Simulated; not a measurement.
# MgS(001) slab, 2 layers: phonons and vibrational spectra, part 2 of 2

Aim: the phonons of MgS(001) slab, 2 layers at a cell relaxed beforehand at this level. After the zone centre comes a 4×4×1 q mesh on a 8×8×1 k mesh.

DFT PBE, scalar-relativistic, plane waves, PAW.

So far. Step 2 (Modes at Γ): Before it was imposed, the acoustic sum rule was missed by 1.9e-4 eV/Å² and the charge sum rule by 0.0035 e. Small misses are needed for a sound result but don't prove that mesh and cutoff are converged. The lowest optical mode is real, 133 cm⁻¹.

## (3) Phonons on a q mesh

Stability and thermal properties need the whole zone. Linear response on a 4×4×1 q mesh gives force constants as far as a supercell of that size would, and the tensors from the zone-centre run are typed in so that the long-range dipole term is interpolated apart.

The input, input.yaml:

```yaml
crystal:
  lattice:
    - [2.5374112616, 2.5374112616, 0.0]
    - [-2.5374112616, 2.5374112616, 0.0]
    - [0.0, 0.0, 28.9999792]
  atoms:
    - { symbol: Mg, position: [0.0, 0.0, 0.2302859208] }
    - { symbol: Mg, position: [0.5, 0.5, 0.3076454995] }
    - { symbol: S, position: [0.5, 0.5, 0.2191985176] }
    - { symbol: S, position: [0.0, 0.0, 0.3187329027] }
  periodic: [true, true, false]
kpoints:
  mp_grid: { grid: [8, 8, 1] }
hamiltonian:
  xc: pbe
scf:
  occupations: { method: fixed }
output:
  eigenvalues: true
phonons:
  method: dfpt
  qmesh: [4, 4, 1]
  temperatures: { t_max: 1000, t_step: 50 }
  qpath:
    path: [[0.0, 0.0, 0.0], [0.0, 0.5, 0.0], [0.5, 0.5, 0.0], [0.0, 0.0, 0.0]]
    npoints: 10
  isolated: true
  non_analytic_term:
    high_frequency_dielectric_tensor: [[1.8728, 0.0, 0.0], [0.0, 1.8728, 0.0], [0.0, 0.0, 1.1665]]
    born_effective_charges:
      - { species: Mg, tensor: [[2.4293, 0.0, 0.0], [0.0, 2.4293, 0.0], [0.0, 0.0, 0.3529]] }
      - { species: Mg, tensor: [[2.4293, 0.0, 0.0], [0.0, 2.4293, 0.0], [0.0, 0.0, 0.3529]] }
      - { species: S, tensor: [[-2.4293, 0.0, 0.0], [0.0, -2.4293, 0.0], [0.0, 0.0, -0.3529]] }
      - { species: S, tensor: [[-2.4293, 0.0, 0.0], [0.0, -2.4293, 0.0], [0.0, 0.0, -0.3529]] }
    source: "zone-centre run at this cell"
```

Command:

```bash
dft run input.yaml --threads 8 --pin off --max-ram 14336MiB --backend cpu --events-out ev --progress --plain --runs-dir out
```

Numbers of over 12 decimals in the logs are rounded to 6 here.

What it wrote:

```text
Warning: phonons: the dynamical matrix that this run interpolates holds no multipole term above the dipole-dipole one, and a site of this crystal is no centre of inversion, so its interpolated transverse optical and acoustic branches and sound speeds can stay off near Gamma, and the density of states and the thermodynamics with them. What a run solves at a wave vector of phonons.qpoints, Gamma apart, where the deck admits one, is free of this, and under fd what a larger phonons.supercell samples
[...]
Crystal: 4 atoms, lattice volume = 373.430 Å³
Basis set: ecut = 420 eV, 7245 PW (Γ), exchange–correlation on 48×48×400 points (8 copies of the dense FFT grid, shifted against one another)
Bands: 20, of which v1, the nominal top of the filled ones, is band 16 counted from 1 (15 counted from 0)
Symmetry: 16 space group operations
k-points: 15 of 64 (irreducible under 8 space group operations)
[...]
SCF iter   1: F=—  HF=-5656.974876 eV  |F-HF|=—  |Δ(HF+E_count)|=         —  Δρ=6.05e-4  dr2=9.57e-4  ethr=1.77e-3  ⟨swp⟩=7.9  Hψ=1654  notcnv=0  defer=30
[...]
SCF iter   9: F=-5656.976663 eV  HF=-5656.976663 eV  |F-HF|=1.55e-11  |Δ(HF+E_count)|=  2.43e-10  Δρ=6.18e-8  dr2=6.47e-12  ethr=1.00e-12  ⟨swp⟩=20.4  Hψ=3158  notcnv=0
SCF 1 converged in 9 iterations: F = -5656.976663 eV  dr2 = 6.47e-12
[...]
NSCF: frozen V_eff on 15 k-points
[...]
DFPT response loops at q = (0, 0, 0) (fractional): preconditioner auto → none (the input reference at scf.mixing.eps_inf says where Resta's filter doesn't serve); β = 0.50; Broyden in place of MSR1
[...]
SCF converged after 9 iterations
Free energy (F): -5656.976663 eV
[...]
Internal energy: -5656.976663 eV  (E = F + TS)
E sigma→0 (E₀):  -5656.976663 eV
Fermi energy:    -5.798639 eV
[...]
--- Band table (eV; the first three rows and the last of 15) ---
  k-point 0: bands = [... 12 lower, -6.5873, -6.5873, -5.9065, -5.9065, -2.2671, -1.5219 (-1.5219°), -0.5740, -0.5545]
  k-point 1: bands = [... 12 lower, -6.5800, -6.5197, -6.3310, -5.8777, -1.7571 (-1.7571°), -1.2306 (-1.2305°), -0.4594, 0.1011]
  k-point 2: bands = [... 12 lower, -7.4881, -6.3362, -6.2687, -5.8182, -1.1512 (-1.1512°), -0.9091 (-0.9091°), -0.0908, 0.5590]
  k-point 14: bands = [... 12 lower, -8.1339, -8.1339, -6.7398, -6.7398, -2.4248, -2.4248, -0.2980, -0.2980]
  ° read free of the cell's end (the report's vacuum.weakly_bound_levels)
--- Phonons (Γ-DFPT): 8 representative perturbations + reference (Σ response iterations 37) ---
  ASR residual: 2.412e-4 → 0.000e0 eV/Å²; symmetrization residual: 2.055e-6 eV/Å²
[...]
ASR residual per site (eV/Å²): 2.40e-4 2.41e-4 1.95e-4 1.95e-4
[...]
--- Phonons (arbitrary-q DFPT): 6 irreducible q on the 4×4×1 mesh ---
  q = [0.0000, 0.0000, 0.0000] (star 1, of the zone-centre solve; hermiticity 7.09e-7, symmetrization 6.06e-13, taken by the last average 5.23e-6): -0.00 -0.00 0.00 133.02 133.02 205.64 238.23 266.64 266.64 278.74 278.74 333.25
  q = [0.0000, 0.2500, 0.0000] (star 4, 8 solved perturbations in 416 linear systems a pass and spin channel, the states on 64 of 64 k-point pairs; hermiticity 5.35e-7, symmetrization 8.02e-9, taken by the last average 4.63e-6): 65.05 94.30 158.15 166.94 193.75 202.10 238.24 248.27 252.19 263.32 355.57 394.05
[...]
q = [0.2500, 0.2500, 0.0000] (star 4, 12 solved perturbations on 36 of 64 k-point pairs; hermiticity 4.28e-7, symmetrization 1.02e-8, taken by the last average 3.65e-6): 80.34 122.54 172.01 183.66 207.22 211.33 245.98 251.51 284.61 300.42 309.80 329.28
[...]
sum rule: each row above includes the acoustic sum rule's correction from the zone centre's row sums; it moved no ω² by more than (1.64 cm⁻¹)²
  mesh force constants: q→R imaginary residual 1.99e-18; ASR residual 2.412e-4 → 0.000e0 eV/Å²; symmetrization residual 1.776e-15 eV/Å²
  interpolated dispersion: 31 rows × 12 modes
  density of states and harmonic sums: on the 20×20×1 q-mesh, interpolated from the force constants of a 4×4×1 supercell (with the dipole–dipole term of supplied tensors)
  largest difference from the sums on the solved wave vectors: F 4.85e-2 eV, S 6.41e-5 and C_V 1.55e-5 eV/K
  zero-point energy: 0.165812 eV/cell   skipped modes (ω ≤ 0): 3   left out of the sums: 6.25e-4 of the cell's modes: C_V's classical limit lies that fraction below 3 k_B per atom; for a crystal, a wire or a layer, F and S can be off by more, and a phonons.interpolated_qmesh denser along its periods is the remedy for the sampling
```

It took 3.6 min on 8 threads of Arm Neoverse V1, shared host; peak memory 1.7 GiB; 27 min of CPU time.

This step gave:

```yaml
sum_rule_residual_before_enforcement: 2.41e-4 eV/Å²
lowest_frequency_on_the_path: 0 cm⁻¹
highest_frequency_on_the_path_or_at_a_solved_wavevector: 396.1 cm⁻¹
mean_frequency: 222.6 cm⁻¹
lowest_mode_on_the_q_mesh_acoustic_modes_at_gamma_apart: 65.05 cm⁻¹
zero_point_energy_per_atom: 41.45 meV
heat_capacity_at_300_k: 22.47 J/(mol atoms K)
vibrational_entropy_at_300_k: 26.70 J/(mol atoms K)
```

Frequencies (cm⁻¹) solved at each irreducible wavevector; negative means imaginary. Frequencies by wavevector, by row:

```csv
q in reciprocal lattice units,star,mode 1,mode 2,mode 3,mode 4,mode 10,mode 11,mode 12
0 0 0,1,0,0,0,133,278.7,278.7,333.2
0 0.25 0,4,65,94.3,158.2,166.9,263.3,355.6,394.1
0 -0.5 0,2,142.9,142.9,165.8,165.8,292.2,364.4,364.4
0.25 0.25 0,4,80.3,122.5,172,183.7,300.4,309.8,329.3
0.25 -0.5 0,4,128,128,174,174,296.9,309.3,309.3
-0.5 -0.5 0,1,118.4,118.4,140,140,301.8,319.9,319.9
```

Interpolated from a 4×4×1 q mesh, with the LO-TO term (at Γ the limit along the path; where Γ stands inside the path, tables give the limit on arrival). Phonon branches along the path, in cm⁻¹:

```csv
point,branch 1,branch 2,branch 3,branch 4,branch 9,branch 10,branch 11,branch 12
Γ,0,0,0,133,267,279,279,333
halfway,65,94,158,167,252,263,356,394
X,143,143,166,166,292,292,364,364
halfway,128,128,174,174,297,297,309,309
M,118,118,140,140,302,302,320,320
halfway,80,122,172,184,285,300,310,329
Γ,0,0,0,133,267,279,279,333
```

Tetrahedra on a 20×20×1 mesh, mean over bins of 5 cm-1. Interpolated from a 4×4×1 q mesh. Phonon density of states against wavenumber; read off at these points:

wavenumber (cm⁻¹), phonon density of states (1/cm⁻¹/cell) and a bar:
```
        2      0.001 
       12      0.003 #
       22      0.004 #
       32      0.005 #
       48      0.007 ##
       58      0.008 ##
       68      0.010 ##
       78      0.011 ###
       88      0.014 ####
       98      0.017 ####
      108      0.021 ######
      118      0.035 #########
      132      0.036 ##########
      142      0.044 ############
      152      0.034 #########
      162      0.046 ############
      172      0.058 ################
      182      0.033 #########
      192      0.039 ###########
      208      0.072 ####################
      212      0.110 ##############################
      218      0.054 ###############
      228      0.020 #####
      238      0.099 ###########################
      248      0.048 #############
      258      0.042 ###########
      268      0.044 ############
      282      0.043 ############
      292      0.073 ####################
      302      0.031 ########
      312      0.055 ###############
      322      0.014 ####
      332      0.016 ####
      342      0.030 ########
      352      0.028 ########
      368      0.013 ###
      378      0.012 ###
      388      0.013 ###
      398      0.001
```

The partial phonon density of states has structure finer than the step of the table below, so its rows give means over 10 cm⁻¹, whole bins alone (the curve runs from -10 to 429 cm⁻¹). Peaks (cm⁻¹: height): Mg 208.1: 0.0596, 235.7: 0.0350, 291.0: 0.0355, 313.0: 0.0187, 337.9: 0.0245, 351.7: 0.0248; S 147.4: 0.0254, 175.0: 0.0420, 205.4: 0.0238, 238.5: 0.0477, 291.0: 0.0400, 310.3: 0.0289, 337.9: 0.0112.

Phonopy on the run's constants, 15x15x1 mesh, Gaussian sigma 3.1 cm-1. Interpolated from a 4×4×1 q mesh. Table of partial phonon density of states by wavenumber; means over each step; values in 1/cm⁻¹/cell:

```csv
wavenumber (cm⁻¹),Mg,S
0,7.5e-4,1.0e-3
10,0.00121,0.00161
20,9.4e-4,0.00128
30,0.00231,0.00319
40,0.00135,0.00191
50,0.00416,0.00612
60,0.00247,0.00372
70,0.00460,0.00745
80,0.00359,0.00595
90,0.00532,0.00969
100,0.00624,0.0107
110,0.00999,0.0178
120,0.0109,0.0176
130,0.0143,0.0201
140,0.0169,0.0208
150,0.0172,0.0224
160,0.0145,0.0207
170,0.0199,0.0321
180,0.0187,0.0275
190,0.0246,0.0176
200,0.0436,0.0218
210,0.0562,0.0212
220,0.0362,0.0143
230,0.0188,0.0177
240,0.0274,0.0393
250,0.0193,0.0272
260,0.0173,0.0227
270,0.0184,0.0234
280,0.0223,0.0247
290,0.0301,0.0365
300,0.0163,0.0266
310,0.0153,0.0249
320,0.0140,0.0127
330,0.0119,0.00584
340,0.0205,0.00997
350,0.0209,0.00773
360,0.00881,0.00286
370,0.00936,0.00451
380,0.00323,0.00163
390,0.00475,0.00241
400,0.00436,0.00233
410,9.5e-4,5.1e-4
420,8.9e-6,4.6e-6
```

Harmonic thermodynamic functions per atom, from the density of states. Interpolated from a 4×4×1 q mesh. Thermodynamic functions, by row:

```csv
T (K),F_vib (meV/atom),S (J/mol-atom/K),C_V (J/mol-atom/K)
0,41.45,0,0
100,39.07,6.808,11.83
200,26,18.05,19.92
300,2.6,26.7,22.47
400,-28.65,33.32,23.49
500,-66.02,38.62,23.99
600,-108.4,43.02,24.27
700,-155,46.78,24.44
800,-205.2,50.05,24.55
900,-258.6,52.95,24.63
1000,-314.9,55.55,24.69
```

Symmetry leaves 6 wavevectors to solve. The lowest mode among them, the acoustic zeros apart, lies at q = (0, 0.25, 0) and is real, 65.0 cm⁻¹.

## (4) Results

```json
{
 "space group (within 0.01 Å)": "P4/nmm",
 "area per atom": "3.22 Å²",
 "gap on the k-mesh": "3.37 eV",
 "highest optical mode at the zone centre (no LO-TO term)": "333 cm⁻¹",
 "lowest optical zone-centre mode": "133 cm⁻¹",
 "largest Born charge (third of the trace)": "1.74 e",
 "lowest mode on the q mesh (acoustic modes at Γ apart)": "65.0 cm⁻¹",
 "highest frequency on the path or at a solved wavevector": "396 cm⁻¹",
 "zero-point energy per atom": "41.5 meV",
 "heat capacity at 300 K": "22.5 J/(mol atoms K)",
 "vibrational entropy at 300 K": "26.7 J/(mol atoms K)",
 "imaginary modes on the 4×4×1 q mesh": "none"
}
```

**Reading.** The structure is a minimum as far as tested: no mode is imaginary at the 6 irreducible wavevectors of the 4×4×1 mesh, and the softest away from the acoustic zeros lies at 65 cm⁻¹. Without the field, the optical modes at Γ span 133 to 333 cm⁻¹. The strongest infrared line is at 267 cm⁻¹. In a sheet or slab the interpolated bending branch near Γ is rough, since the rotational sum rule isn't imposed. Dielectric tensors refer to the cell with its vacuum. The starting cell was built on a prototype and not taken from a measurement. These are harmonic frequencies at zero temperature: anharmonic shifts, linewidths and thermal expansion are left out.

[Logs are printed without paths, hosts, clocks, repeated set-up lines and the standing remarks that a program may print on its own settings, such as how far it seeks lower states.]

[Hosts, paths, dates, database ids (printed as entryN), source tags and the programs' standing remarks are cut or masked in the printed files.]
